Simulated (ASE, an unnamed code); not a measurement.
# 60-degree dislocation dipole in AlN (shuffle set) (120 atoms): cheaper and dearer calculations compared, part 2 of 2

One fixed geometry of 60-degree dislocation dipole in AlN (shuffle set) (120 atoms) is solved on a ladder of settings. A setting counts as converged where the r.m.s. difference of forces stays under 1 % of the r.m.s. force.

unnamed code; Kohn-Sham DFT, PBE, PAW (set soft_2), plane waves.

The cell: 60 Al and 60 N. The cell is under 6 Å thick along one periodic direction. The host structure and its lattice constant were typed by rule, without a check against the phase diagram.

So far. Step 8 (Γ point alone): Forces differ from the reference by 759 meV/Å r.m.s., 82 % of their size, far over a tolerance of 1 %; the energy by +895 meV/atom and the pressure by +6.3 GPa. The setting is coarser than the default on purpose. Step 9 (Support functions medium): Forces differ from the reference by 0.46 meV/Å r.m.s., 0.049 % of their size, well within a tolerance of 1 %; the energy by -2.9 meV/atom.

## (11) What the reference run shows

With the settings judged, the reference run is read for its physics.

Neighbours are counted within 2.48 Å (Al-N).

Length of the force by element and coordination:

```tsv
element	coordination	atoms	mean length of the force (eV/Å)	spread	least	most
Al	all	60	1.28	0.976	0.133	4.12
Al	3	1	3.51	0	3.51	3.51
Al	4	58	1.23	0.942	0.133	4.12
Al	5	1	2.07	0	2.07	2.07
N	all	60	1.28	0.948	0.135	4.38
```

Löwdin charges by element and coordination (they lack the spilled electrons, 0.031 e an atom on average):

```tsv
element	coordination	atoms	mean charge (e)	spread	least	most
Al	all	60	1.07	0.0215	0.963	1.10
Al	3	1	1.02	0	1.02	1.02
Al	4	58	1.07	0.0206	0.963	1.10
Al	5	1	1.09	0	1.09	1.09
N	all	60	-1.01	0.0248	-1.09	-0.915
```

Density of states as counts of states in windows of 1 eV (from the Fermi level), total and the larger projections:

```tsv
from (eV)	to (eV)	total	N p	Al p	Al s	N s
-18	-17	1.8	0.0	0.4	0.5	0.9
-17	-16	11.2	0.1	3.0	2.2	5.8
-16	-15	32.5	0.3	9.0	3.9	19.2
-15	-14	49.5	0.3	13.1	3.3	32.6
-14	-13	22.2	0.1	5.7	0.9	15.4
-13	-12	2.9	0.1	0.6	0.1	2.1
-12	-9	0.0	0.0	0.0	0.0	0.0
-9	-8	3.3	1.8	0.7	0.6	0.1
-8	-7	17.8	10.9	3.6	2.7	0.5
-7	-6	48.4	31.0	8.2	7.0	2.0
-6	-5	47.9	32.1	7.6	5.5	2.3
-5	-4	52.5	38.9	8.3	3.3	1.6
-4	-3	79.4	63.8	11.1	2.6	1.1
-3	-2	76.0	65.6	7.9	1.1	0.4
-2	-1	28.8	25.9	2.0	0.2	0.1
-1	0	6.1	5.0	0.6	0.1	0.2
0	1	2.0	0.8	0.6	0.2	0.2
1	2	3.5	0.3	2.0	0.1	0.5
2	3	11.0	1.6	5.6	0.6	1.7
3	4	24.8	4.6	12.2	1.2	3.6
4	5	38.3	7.8	18.1	2.2	5.3
```

The levels nearest the highest filled one (over half full), pooled over k-points and spins:

```tsv
level less the highest filled one (eV)	occupation
-0.594	2
-0.473	2
-0.241	2
-0.205	2
-0.0376	2
0	1.99
0.0492	0.825
0.0611	0.371
0.216	0
0.568	0
1.32	0
1.63	0
```

Valence density in the ab plane at fractional z = 0.087, with atoms of Al and N within 0.2 Å of it. It is the smooth field of the valence electrons, not physical close to the nuclei.

Ten even steps from '0' (0.1 e/Å³) to '9' (3.5 e/Å³), each cell a mean:
```
00000001232100000000000121100000000002675200
00000002798310000000002797310000000002686200
00000001354200000000001465200000000000121000
00000000000000000000000011000000000000000000
00135420000000000001100000000000013431000000
00169831000000000136741000000000015752000000
00023310000000000026741000000000001210000000
00000000000000000001110000000000000000000000
41000000000001210000000000000011110000110000
62000000000014884100000100000013310000110000
10000000000002563100000100000001100000000000
00000000000000110000000000000000000000000000
00000012431000000000111000001000001221000011
00000016994100000001244210001000001232000000
00000002442000000000133100000000000010000000
00000000000000000000000000000000000000000000
01354200000000000110000000000013431000000000
01599410000000002674200000000014762000000000
00133100000000002685200000000001221000000000
00000000000000000111000000000000000000000122
41000000000011110000000000123210000000000279
52000000000148841000000000269841000000000146
10000000000036741000000000025420000000000001
00000000000001110000000000000000000000010000
```
Columns run along a (16.0 Å, from fractional 0.00 to 0.60 of the cell), rows up along b (15.3 Å). Atoms in or near the plane, at fractional coordinates: Al at (0.59, 0.01), N at (0.58, 0.13), Al at (0.39, 0.97), N at (0.38, 0.09), Al at (0.45, 0.15), Al at (0.19, 0.96), N at (0.18, 0.08), Al at (0.25, 0.12), N at (0.24, 0.24), N at (0.53, 0.95), Al at (0.05, 0.15), N at (0.05, 0.27), Al at (0.11, 0.30), N at (0.11, 0.43) and more.

Electrostatic potential energy in the ab plane at fractional z = 0.087, with atoms of Al and N within 0.2 Å of it. With pseudopotentials it is smooth inside the atoms' cores, unlike the true potential.

Ten even steps from '0' (-36 eV) to '9' (11 eV), each cell a mean:
```
66899999767866766899999878757866899997214766
78999997100666666899997101776667999998202898
99999999634888778999999524898889999999877899
99999998666789999999998767789999999998666679
99963586677579999999997567579999986468666679
99820057666689999962158666679999983038877899
99975689988899999972149987899999998789999999
98666678999999999998789999988999997666899988
48668758999998889975666899887788897656789998
28876679999984004875665799988886689877899999
89999999999996326987667899999999899999998999
67999999999766689998899876678998778999876689
57999997567567657888888865568998777778876679
78999982005666668888744787778999998768998899
99999997458987889999876899999999999888899999
99999976667899999999877789999999998666679999
99634766875899999999756657999886468666679999
98300476666899997214766667999984027887899999
99866898889999998213888789999998778999999999
97666689999999998767899999999986666789999987
57677668999998886676679999976786686689999710
38766689999940047676679999820058666799999852
79999999999962259877899999974489999999999876
66899999999987678999999999876668999999999767
```
Columns run along a (16.0 Å, from fractional 0.00 to 0.60 of the cell; values clipped at the 3rd and 97th percentile), rows up along b (15.3 Å). Atoms in or near the plane, at fractional coordinates: Al at (0.59, 0.01), N at (0.58, 0.13), Al at (0.39, 0.97), N at (0.38, 0.09), Al at (0.45, 0.15), Al at (0.19, 0.96), N at (0.18, 0.08), Al at (0.25, 0.12), N at (0.24, 0.24), N at (0.53, 0.95), Al at (0.05, 0.15), N at (0.05, 0.27), Al at (0.11, 0.30), N at (0.11, 0.43) and more.

Mean Löwdin charges: Al +1.07, N -1.01 e (they miss 0.78 % of the electrons, so they add up to more than the cell's charge). Within 0.4 eV of the Fermi level the largest share is N p (71 % of the projected weight).

## (12) Distances and neighbours

Bonds and neighbours are counted at the geometry of the runs.

Density 3.24 g/cm³, 10.50 Å³ an atom.

g(r), total and by pair (bins of 0.1 Å):

```tsv
r (Å)	total	Al-Al	Al-N	N-N
1.55	0.00	0.00	0.00	0.00
1.65	0.05	0.00	0.10	0.00
1.75	0.55	0.00	1.09	0.00
1.85	4.43	0.00	8.87	0.00
1.95	3.81	0.00	7.62	0.00
2.05	0.27	0.00	0.54	0.00
2.15	0.12	0.00	0.24	0.00
2.25	0.03	0.00	0.06	0.00
2.35	0.03	0.00	0.05	0.00
2.45	0.05	0.09	0.00	0.09
2.55	0.06	0.09	0.00	0.17
2.65	0.02	0.00	0.04	0.00
2.75	0.13	0.30	0.00	0.22
2.85	0.17	0.21	0.03	0.41
2.95	0.95	2.29	0.00	1.53
3.05	4.77	9.09	0.06	9.87
3.15	3.17	6.31	0.09	6.20
3.25	1.02	1.91	0.21	1.75
3.35	0.35	0.40	0.30	0.40
3.45	0.46	0.09	0.77	0.19
3.55	2.15	0.09	4.24	0.04
3.65	2.82	0.08	5.57	0.04
3.75	1.53	0.04	3.00	0.08
3.85	0.25	0.04	0.47	0.00
3.95	0.09	0.07	0.13	0.04
4.05	0.20	0.10	0.24	0.24
4.15	0.12	0.26	0.03	0.16
4.25	0.61	1.16	0.06	1.14
4.35	0.75	1.33	0.13	1.42
4.45	0.71	1.26	0.15	1.27
4.55	0.59	0.68	0.50	0.70
4.65	0.86	0.21	1.51	0.21
4.75	1.65	0.17	3.14	0.15
4.85	1.06	0.09	2.03	0.07
4.95	0.63	0.27	1.00	0.23
5.05	0.31	0.39	0.21	0.44
5.15	0.51	0.90	0.19	0.75
5.25	1.43	2.60	0.14	2.84
5.35	2.26	4.31	0.24	4.24
5.45	1.78	3.17	0.48	2.99
5.55	1.45	1.25	1.56	1.43
5.65	1.18	0.42	1.95	0.42
5.75	1.07	0.30	1.85	0.29
5.85	0.80	0.31	1.30	0.29
```

Bonds by pair of elements; cutoffs follow the first minimum of g(r), held within bounds set by covalent radii, and pairs that aren't listed don't count as bonded:

```tsv
pair A-B	cutoff (Å)	bonds	mean length (Å)	spread (Å)	shortest (Å)	B about A	A about B
Al-N	2.48	240	1.90	0.076	1.69	4	4
```

How many atoms have how many bonded neighbours:

```tsv
element	mean	3	4	5
Al	4	1	58	1
N	4	0	60	0
```

Rings of the network by King's shortest-path rule, up to 12 atoms, one path for each pair of neighbours; H, halogens, alkali and alkaline-earth atoms are left out, and the last column divides by all other atoms, bonded or not:

```tsv
ring size (atoms)	rings	per network atom
4	1	0.008
6	238	1.98
8	3	0.025
```

With the cutoffs above, 97 % of Al atoms have 4 and all N atoms have 4 bonded neighbours. Rings of 6 atoms are the most common (98 % of those counted); sizes run from 4 to 8.

Local excerpt of 10 atoms (numbers count through the whole input) about Al27, which has 5 bonded neighbours where the commonest count for Al is 4; x, y, z are measured from there.

```tsv
atom	x	y	z	distance (Å)	bonds	Löwdin charge (e)	Fx	Fy	Fz (eV/Å)
Al27	0.00	0.00	0.00	0.00	5	1.09	-0.49	1.83	0.85
N16	0.89	-0.75	-1.51	1.91	4	-0.97	0.31	0.59	-0.71
N16	0.89	-0.75	1.59	1.97	4	-0.97	0.31	0.59	-0.71
N28	0.92	1.88	-0.36	2.13	4	-1.01	-0.21	-1.39	-2.90
N26	-2.11	-0.59	0.33	2.22	4	-0.92	-0.06	-2.31	0.18
N40	-1.26	1.79	0.73	2.31	4	-0.96	-2.22	-0.34	0.61
Al41	0.23	2.64	1.02	2.84	4	1.09	0.95	-0.87	2.88
Al15	0.74	-2.59	-1.44	3.05	4	1.05	0.64	-0.95	0.04
Al27	0.00	0.00	-3.10	3.10	5	1.09	-0.49	1.83	0.85
Al27	0.00	0.00	3.10	3.10	5	1.09	-0.49	1.83	0.85
```

The column of bonds counts only the pairs Al-N within 2.48 Å; other neighbours, such as metal atoms beside each other in a compound, aren't counted, and periodic images can show an atom twice.

## (13) Outcome

```yaml
free_energy_per_atom: -461.9667 eV/atom
density: 3.24 g/cm³
pressure: 5.319 GPa
r_m_s_force_component: 0.9249 eV/Å
wall_time_of_the_8_dft_runs: 21 min
```

Tightening the reference moves its forces by 0.034 % with a cutoff of 600 eV and 0.64 % with the k-mesh 2×2×6, within the tolerance. Of the other numerical variants, support functions medium (0.049 %) stays within 1 % of the reference; cutoff 200 eV (15 %) and Γ point alone (82 %) lie over 1 %. Among the changes of functional, dispersion, potentials or spin set against this reference, functional r2SCAN (500 eV) moves the forces most, by 61 meV/Å r.m.s. (6.6 %). At 120 atoms the run with support functions medium takes roughly 2.3 times the time of plane waves (whose run also made extra analyses, so the like-for-like ratio is larger), in 20 SCF cycles against 24. Differences between support functions and plane waves include what basis error the plane-wave run still has.

In the run with spin polarised: the cell holds a total moment of 0.759 μB. In the reference run: 2 levels are partly filled by over 2 % (on the run's k-points), and the list of levels jumps by 0.76 eV between +0.57 and +1.32 eV: the Fermi level sits among few, sparse states, as at a band edge, among defect levels or in a metal whose levels bunch into shells on a coarse mesh. With the cutoffs above, 97 % of Al atoms have 4 and all N atoms have 4 bonded neighbours.

**Limits.** In the spin-polarised runs the search for a state of lower energy was switched off. The geometry was built by rule, was displaced at random and isn't relaxed at this level: its force components are 0.92 eV/Å r.m.s. The pressure of 5.3 GPa belongs to a cell and atoms that aren't relaxed at this level.

Measured cost of this study's runs, whether or not they are used above (AlN, 120 atoms), on shared hosts:

| program | run | level | k-mesh | cutoff | hardware | wall time |
| --- | --- | --- | --- | --- | --- | --- |
| ASE | building the cell | – | – | – | 1 thread of Intel Xeon at 2.80GHz (Skylake/Cascade Lake) | 0.84 s |
| unnamed code | SCF and DOS | PBE | 1×1×5 | 420 eV | 4 threads of Intel Xeon 6975P-C (Granite Rapids) | 79 s |
| unnamed code | SCF and DOS (altered settings) | PBE | 1×1×5 | 200 eV | 4 threads of Intel Xeon 6975P-C (Granite Rapids) | 35 s |
| unnamed code | SCF and DOS | PBE, spin-polarised | 1×1×5 | 420 eV | 4 threads of Intel Xeon 6975P-C (Granite Rapids) | 3 min |
| unnamed code | SCF and DOS | PBE | 2×2×6 | 420 eV | 4 threads of Intel Xeon 6975P-C (Granite Rapids) | 7 min |
| unnamed code | SCF and DOS | PBE | 1×1×5 | 600 eV | 4 threads of Intel Xeon 6975P-C (Granite Rapids) | 2.6 min |
| unnamed code | SCF and DOS | r2SCAN | 1×1×5 | 500 eV | 4 threads of Intel Xeon 6975P-C (Granite Rapids) | 2.7 min |
| unnamed code | SCF and DOS (altered settings) | PBE | 1×1×1 | 420 eV | 4 threads of Intel Xeon 6975P-C (Granite Rapids) | 19 s |
| unnamed code | SCF | PBE, medium-accuracy support functions | 1×1×5 | 420 eV | 4 threads of Intel Xeon 6975P-C (Granite Rapids) | 3.1 min |

[Logs are printed without paths, hosts, clocks, repeated set-up lines and the standing remarks that a program may print on its own settings, such as how far it seeks lower states.]

[Hosts, paths, dates, database ids (printed as entryN), source tags and the programs' standing remarks are cut or masked in the printed files.]
